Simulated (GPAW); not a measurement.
## Se K ELNES/XANES of zinc-blende (ZnSe)₁₋ₓ(BeSe)ₓ at x = 0.125 from DFT

Aim: the Se K edge in zinc-blende (ZnSe)₁₋ₓ(BeSe)ₓ at x = 0.125, one member of a composition series.

Calculated with GPAW 26.7.0; X-ray absorption from dipole matrix elements to empty bands, plane-wave PAW PBE.

## (1) Starting point

The cell holds 16 atoms: 7 Zn, 8 Se and 1 Be. Its edges and angles: a = 7.922 Å, b = 7.922 Å, c = 7.922 Å, α = 60.0°, β = 60.0°, γ = 60.0°. 16-atom zinc-blende cell, 1 of 8 Zn sites taken by Be at random, lattice constants typed for the ends and interpolated (Vegard).

## (2) Relaxation

The cell was built by hand, so its atoms are relaxed first: near-edge features follow bond lengths closely.

Input file relax.py:

```python
import numpy as np
from ase import Atoms
from ase.parallel import parprint, paropen
from gpaw import GPAW, PW, FermiDirac, Mixer, MixerDif, setup_paths
from ase.optimize import BFGS

atoms = Atoms('ZnSeBeSeZnSeZnSeZnSeZnSeZnSeZnSe',
    cell=[[0, 5.601875, 5.601875],
     [5.601875, 0, 5.601875],
     [5.601875, 5.601875, 0]],
    scaled_positions=[[0.002967, 0.000454, 0.000702],
     [0.12319, 0.125552, 0.127909],
     [0.00057, 0.99557, 0.500121],
     [0.123833, 0.125271, 0.624624],
     [0.998012, 0.499917, 0.998159],
     [0.122676, 0.622513, 0.127406],
     [0.999376, 0.502173, 0.497924],
     [0.123597, 0.627693, 0.628617],
     [0.50121, 0.997778, 0.999102],
     [0.624732, 0.125891, 0.122755],
     [0.50148, 0.002923, 0.500756],
     [0.627978, 0.125895, 0.623797],
     [0.497959, 0.499185, 0.000346],
     [0.629133, 0.628167, 0.122675],
     [0.499088, 0.5007, 0.497252],
     [0.625445, 0.624932, 0.625477]],
    pbc=True)
atoms.calc = GPAW(legacy_gpaw=True, mode=PW(400, force_complex_dtype=True), xc='PBE', setups={},
    kpts={'size': (3, 3, 3), 'gamma': True}, occupations=FermiDirac(0.08),
    charge=0, mixer=Mixer(0.1, 5, 50), maxiter=150,
    convergence={'density': 0.0001, 'eigenstates': 1e-6}, txt='relax.txt')
steps = []
opt = BFGS(atoms, logfile='-')
opt.attach(lambda: steps.append([atoms.get_potential_energy(), float(np.linalg.norm(atoms.get_forces(), axis=1).max())]))
done = opt.run(fmax=0.05, steps=30)
out = dict(done=bool(done), steps=steps, frac=atoms.get_scaled_positions().tolist())
import json
with paropen('out.json', 'w') as f:
    json.dump(out, f)
```

Command:

```bash
OMP_NUM_THREADS=1 mpirun -n 4 gpaw python relax.py
```

Numbers of over 12 decimals in the logs are rounded to 6 here.

The program printed:

```text
Input parameters:
  convergence: {density: 0.0001,
                eigenstates: 1e-06}
  kpts: {gamma: True,
         size: (3, 3, 3)}
  maxiter: 150
  mixer: {backend: pulay,
          beta: 0.1,
          method: separate,
          nmaxold: 5,
          weight: 50}
  mode: {ecut: 400.0,
         force_complex_dtype: True,
         name: pw}
  occupations: {fixmagmom: False,
                name: fermi-dirac,
[...]
14 Zn   -0.00337    0.00312   -0.02670
 15 Se   -0.01476   -0.01020    0.02464
Step     Time          Energy          fmax
BFGS:    0 02:11:47      -50.527802        1.196053
BFGS:    1 02:12:06      -50.607916        0.990886
BFGS:    2 02:12:33      -50.830813        0.223025
BFGS:    3 02:12:53      -50.838146        0.117462
BFGS:    4 02:13:09      -50.839510        0.095037
BFGS:    5 02:13:30      -50.842515        0.059546
BFGS:    6 02:13:40      -50.842905        0.034632
[key lines of the parts left out:]
Converged after 4 iterations.
Dipole moment: (-29.670562, -29.557258, -33.515882) |e|*Ang
Free energy:    -50.842905
Fermi level: 4.86729
```

The job ended after 2.7 min (4 MPI ranks of INTEL XEON PLATINUM 8581C at 2.30GHz (Emerald Rapids), shared host; peak memory 0.37 GiB).

In 6 steps the energy fell by 315 meV (energies extrapolated to zero smearing) and the largest force to 0.035 eV/Å. Atom 4 (Se; the text counts from 1, the script from 0) is among those that moved most, by 0.12 Å.

## (3) The field without a hole

A plain self-consistent run shows whether there is a gap, which decides the set-up of the core-hole run.

Input file scf.py:

```python
import numpy as np
from ase import Atoms
from ase.parallel import parprint, paropen
from gpaw import GPAW, PW, FermiDirac, Mixer, MixerDif, setup_paths
from gpaw.test import gen
setup_paths.insert(0, '.')
gen('Se', name='nch1s', xcname='PBE', corehole=(1, 0, 0), write_xml=True)
from gpaw.mpi import world
world.barrier()

atoms = Atoms('ZnSeBeSeZnSeZnSeZnSeZnSeZnSeZnSe',
    cell=[[0, 5.601875, 5.601875],
     [5.601875, 0, 5.601875],
     [5.601875, 5.601875, 0]],
    scaled_positions=[[0.0019517, 0.0010151, 0.9989133],
     [0.1184552, 0.1174297, 0.1467172],
     [0.0005762, 0.9993131, 0.5006863],
     [0.1184031, 0.1183153, 0.6180549],
     [0.0007544, 0.4983065, 0.99914],
     [0.1244754, 0.6247783, 0.1252218],
     [0.0001573, 0.4994083, 0.5014783],
     [0.1182289, 0.6457493, 0.6179987],
     [0.4992806, 0.0016642, 0.9982291],
     [0.6256237, 0.1253405, 0.1244458],
     [0.4993802, 0.0024915, 0.5006423],
     [0.6467245, 0.1191228, 0.6174158],
     [0.4990366, 0.4998295, 0.0000547],
     [0.6246921, 0.6254259, 0.1237241],
     [0.499366, 0.5004091, 0.4997184],
     [0.6241105, 0.6261033, 0.6252812]],
    pbc=True)
atoms.calc = calc = GPAW(legacy_gpaw=True, mode=PW(400, force_complex_dtype=True), xc='PBE', setups={1: 'nch1s'},
    kpts={'size': (3, 3, 3), 'gamma': True}, occupations=FermiDirac(0.05),
    charge=0, mixer=Mixer(0.1, 5, 50), maxiter=150,
    convergence={'density': 0.0001, 'eigenstates': 1e-6}, txt='scf.txt')
energy = atoms.get_potential_energy() + calc.get_reference_energy()
ef = calc.get_fermi_level()
out = dict(energy=energy, fermi=ef, forces=atoms.get_forces().tolist())
parprint(f'all-electron energy {energy:.4f} eV, Fermi level {ef:.4f} eV')
ev = np.array([[calc.get_eigenvalues(k, s) for k in range(len(calc.get_ibz_k_points()))] for s in range(calc.get_number_of_spins())])
out['homo'], out['lumo'], out['counts'] = ev[ev < ef].max(), ev[ev > ef].min(), sorted(set((ev < ef).sum((0, 2)).tolist()))
out['filled'] = (ev[:, 0] < ef).sum(1).tolist()
import json
with paropen('out.json', 'w') as f:
    json.dump(out, f)
```

Command:

```bash
OMP_NUM_THREADS=1 mpirun -n 4 gpaw python scf.py
```

The program printed:

```text
Input parameters:
  convergence: {density: 0.0001,
                eigenstates: 1e-06}
  kpts: {gamma: True,
         size: (3, 3, 3)}
  maxiter: 150
  mixer: {backend: pulay,
          beta: 0.1,
          method: separate,
          nmaxold: 5,
          weight: 50}
  mode: {ecut: 400.0,
         force_complex_dtype: True,
         name: pw}
  occupations: {fixmagmom: False,
                name: fermi-dirac,
                width: 0.05}
  setups: {1: nch1s}
  xc: PBE

Initialize ...

[... PAW data sets ...]

Reference energy: -871255.729435  # eV

Spin-paired calculation

[... convergence settings ...]
Symmetries present (total): 1
  [... symmetry matrices ...]

27 k-points: 3 x 3 x 3 Monkhorst-Pack grid
14 k-points in the irreducible part of the Brillouin zone
       k-points in crystal coordinates                weights
   0:     0.00000000    0.00000000    0.00000000          1/27
   1:     0.00000000    0.00000000    0.33333333          2/27
   2:     0.00000000    0.33333333   -0.33333333          2/27
   3:     0.00000000    0.33333333    0.00000000          2/27
   4:     0.00000000    0.33333333    0.33333333          2/27
   5:     0.33333333   -0.33333333   -0.33333333          2/27
   6:     0.33333333   -0.33333333    0.00000000          2/27
   7:     0.33333333   -0.33333333    0.33333333          2/27
   8:     0.33333333    0.00000000   -0.33333333          2/27
   9:     0.33333333    0.00000000    0.00000000          2/27
          ...
  13:     0.33333333    0.33333333    0.33333333          2/27

Wave functions: Plane wave expansion
  Cutoff energy: 400.000 eV
  Number of coefficients (min, max): 6374, 6405
  Pulay-stress correction: 0.000000 eV/Ang^3 (de/decut=0.000000)
  Using FFTW library
  Wavefunction extrapolation:
    Improved wavefunction reuse through dual PAW basis

Occupation numbers: Fermi-Dirac:
  width: 0.0500  # eV

Eigensolver
   Davidson(niter=2)

Densities:
  Coarse grid: 40*40*40 grid
  Fine grid: 80*80*80 grid
  Total Charge: 0.000000

Density mixing:
  Method: separate
  Backend: pulay
  Linear mixing parameter: 0.1
  old densities: 5
  Width of damping distribution: 1.1
  Damping of long wavelength oscillations: 50

[... Hamiltonian set-up ...]
Number of atoms: 16
Number of atomic orbitals: 99
Number of bands in calculation: 85
Number of valence electrons: 134
Bands to converge: occupied

... initialized

Initializing position-dependent things.

Density initialized from atomic densities
Creating initial wave functions:
  85 bands from LCAO basis set

                         Se
                Se
                    Zn
                 Se
            Zn        Zn Be
         Se  Zn        Se  Zn
              Se
                  Zn
                Se
                    Zn
       Se

Atomic positions and initial magnetic moments

Positions:
   0 Zn     5.601474    5.606721    0.016620    ( 0.0000,  0.0000,  0.0000)
   1 Se     1.479718    1.485463    1.321398    ( 0.0000,  0.0000,  0.0000)
   2 Be     8.402809    2.808010    5.601255    ( 0.0000,  0.0000,  0.0000)
   3 Se     4.125054    4.125546    1.326067    ( 0.0000,  0.0000,  0.0000)
   4 Zn     8.388508    5.601283    2.795677    ( 0.0000,  0.0000,  0.0000)
   5 Se     4.201407    1.398773    4.197226    ( 0.0000,  0.0000,  0.0000)
   6 Zn     5.606842    2.810100    2.798504    ( 0.0000,  0.0000,  0.0000)
[...]
13 Se     4.196645    4.192534    7.003005    ( 0.0000,  0.0000,  0.0000)
  14 Zn     5.602589    5.596746    5.600615    ( 0.0000,  0.0000,  0.0000)
  15 Se     7.010100    6.998936    7.003541    ( 0.0000,  0.0000,  0.0000)

Unit cell:
           periodic     x           y           z      points  spacing
  1. axis:    yes    0.000000    5.601875    5.601875    40     0.1617
  2. axis:    yes    5.601875    0.000000    5.601875    40     0.1617
  3. axis:    yes    5.601875    5.601875    0.000000    40     0.1617

  Lengths:   7.922248   7.922248   7.922248
  Angles:   60.000000  60.000000  60.000000

Effective grid spacing dv^(1/3) = 0.1764

iter:   1   -51.634112
iter:   2   -51.711648   -0.36  -1.21
iter:   3   -50.819933   -1.17  -1.27
iter:   4   -50.910683   -1.69  -1.54
iter:   5   -50.915375   -2.05  -1.65
iter:   6   -50.845258   -2.72  -2.16
iter:   7   -50.843855   -2.84  -2.20
iter:   8   -50.843002c  -3.92  -2.99
iter:   9   -50.842419c  -3.87  -3.11
iter:  10   -50.842025c  -4.64  -3.24
iter:  11   -50.842022c  -5.37  -3.46
iter:  12   -50.842109c  -5.55  -3.46
iter:  13   -50.842048c  -5.53  -3.61
iter:  14   -50.842047c  -6.35c -4.00
iter:  15   -50.842052c  -6.37c -4.01c

Converged after 15 iterations.

Dipole moment: (-29.666836, -29.554124, -33.510039) |e|*Ang

Energy contributions relative to reference atoms: (reference = -871255.729435)

Kinetic:       +108.849300
Potential:      -92.856876
External:        +0.000000
XC:             -66.101818
Entropy (-ST):   -0.000000
Local:           -0.732658
SIC:             +0.000000
--------------------------
Free energy:    -50.842052
Extrapolated:   -50.842052

Showing only first 2 kpts
 Kpt  Band  Eigenvalues  Occupancy
  0    65      4.02783    2.00000
  0    66      4.02927    2.00000
  0    67      5.59678    0.00000
  0    68      6.57268    0.00000

  1    65      3.79028    2.00000
  1    66      3.79106    2.00000
  1    67      6.72600    0.00000
  1    68      6.87948    0.00000

Fermi level: 4.84107

Gap: 1.568 eV
Transition (v -> c):
  (s=0, k=0, n=66, [0.00, 0.00, 0.00]) -> (s=0, k=0, n=67, [0.00, 0.00, 0.00])
No difference between direct/indirect transitions

Forces in eV/Ang:
  0 Zn   -0.00279   -0.00436    0.01653
  1 Se   -0.01460   -0.02269    0.02026
  2 Be    0.00788   -0.00571    0.01033
  3 Se    0.00969    0.00941    0.00912
  4 Zn   -0.02211    0.00016    0.00872
  5 Se    0.00156    0.00086    0.00331
  6 Zn   -0.00714    0.02423    0.00033
[...]
13 Se    0.00486    0.00656   -0.00320
 14 Zn   -0.00281    0.00325   -0.03188
 15 Se   -0.00488    0.00177    0.00573
Scalar-relativistic atomic PBE calculation for Se (Selenium, Z=34)
Core hole in 1s state (1s occupation: 2.0)
600 radial gridpoints.
|------------------------------------------------|
|------------------------------------------------|
[... the atom generator's iteration count ...]

Energy contributions:
-------------------------
Kinetic:    +2477.789467
XC:           -87.790224
Potential:  -4819.259293
-------------------------
Total:      -2429.260050

state      eigenvalue         ekin         rmax
-----------------------------------------------
1s^2.0 :  -459.242753   587.200225        0.029
2s^2.0 :   -59.035804   114.329805        0.165
2p^6.0 :   -51.951958   111.151680        0.132
3s^2.0 :    -7.842399    26.895981        0.502
3p^6.0 :    -5.622421    24.303443        0.500
3d^10.0:    -1.952373    19.200755        0.453
4s^2.0 :    -0.634914     3.625453        1.511
4p^4.0 :    -0.239319     2.237064        1.809
-----------------------------------------------
(units: Bohr and Hartree)

Generating PAW setup
Kinetic energy of the core from tauc = 2492.234147824937
Cutoffs:
rc(s)=1.600
rc(p)=1.900
rc(d)=1.600
rc(vbar)=1.440
rc(comp)=1.600
rc(nct)=1.900

Kinetic energy of the core states: 2461.590304
Charge: 0.0
Core electrons: 28.0
Valence electrons: 6.0
Pseudo-core charge: 1.078259
Shape function alpha=3.906
Pseudo-electron charge 7.368440
state    eigenvalue         norm
--------------------------------
4s(2) :    -0.634914     1.091049
*s    :     0.365086
4p(4) :    -0.239319     1.027021
*p    :     0.760681
*d    :     0.000000
--------------------------------

Diagonalizing with gridspacing h=0.050

state   all-electron     PAW
-------------------------------
4s:      -0.634914    -0.635422
4p:      -0.239319    -0.239692
*d:                    0.039336
*f:                    0.072876
-------------------------------
all-electron energy -871306.5715 eV, Fermi level 4.8411 eV
```

The job ended after 43 s (4 MPI ranks; peak memory 0.37 GiB; 2.9 min of CPU time).

The mesh shows a gap of 1.57 eV. The excited electron is kept all the same, so that all members of the series, with or without a gap, are treated alike.

## (4) Reference energy of the cell

The photon energy needs a difference of total energies, so the cell and mesh of the coming hole run are first run without a hole.

Changes to scf.py since step 3:

```diff
@@ -32,3 +32,3 @@
 atoms.calc = calc = GPAW(legacy_gpaw=True, mode=PW(400, force_complex_dtype=True), xc='PBE', setups={1: 'nch1s'},
-    kpts={'size': (3, 3, 3), 'gamma': True}, occupations=FermiDirac(0.05),
+    kpts={'size': (3, 3, 3), 'gamma': True}, occupations=FermiDirac(0.02),
     charge=0, mixer=Mixer(0.1, 5, 50), maxiter=150,
```

The program printed:

```text
Input parameters:
  convergence: {density: 0.0001,
                eigenstates: 1e-06}
  kpts: {gamma: True,
         size: (3, 3, 3)}
  maxiter: 150
  mixer: {backend: pulay,
          beta: 0.1,
          method: separate,
          nmaxold: 5,
          weight: 50}
  mode: {ecut: 400.0,
         force_complex_dtype: True,
         name: pw}
  occupations: {fixmagmom: False,
                name: fermi-dirac,
[...]
4s(2) :    -0.634914     1.091049
*s    :     0.365086
4p(4) :    -0.239319     1.027021
*p    :     0.760681
*d    :     0.000000
--------------------------------

Diagonalizing with gridspacing h=0.050

state   all-electron     PAW
-------------------------------
4s:      -0.634914    -0.635422
4p:      -0.239319    -0.239692
*d:                    0.039336
*f:                    0.072876
-------------------------------
all-electron energy -871306.5715 eV, Fermi level 4.5456 eV
[key lines of the parts left out:]
Converged after 15 iterations.
Dipole moment: (-29.666836, -29.554124, -33.510039) |e|*Ang
Free energy:    -50.842052
Fermi level: 4.54564
```

Elapsed: 42 s, on 4 MPI ranks; peak memory 0.37 GiB; 2.8 min of CPU time.

Reference energy: -871306.571 eV with the cores included.

(Part 1 of 3 ends here.)

[Banner, clock and machine lines of the logs are left out without a mark of their own.]

[Logs are printed without paths, hosts, clocks, repeated set-up lines and the standing remarks that a program may print on its own settings, such as how far it seeks lower states.]

[Hosts, paths, dates, database ids (printed as entryN), source tags and the programs' standing remarks are cut or masked in the printed files.]

[Lists of maxima count a maximum above −3 eV only where it reaches 4 % of the highest in the window and stands out from its surroundings by 2 % of it (1.5 % where it reaches 55 %); shoulders and weaker maxima are passed over, and of the rest the first, up to two pre-edge ones and the few strongest are named.]
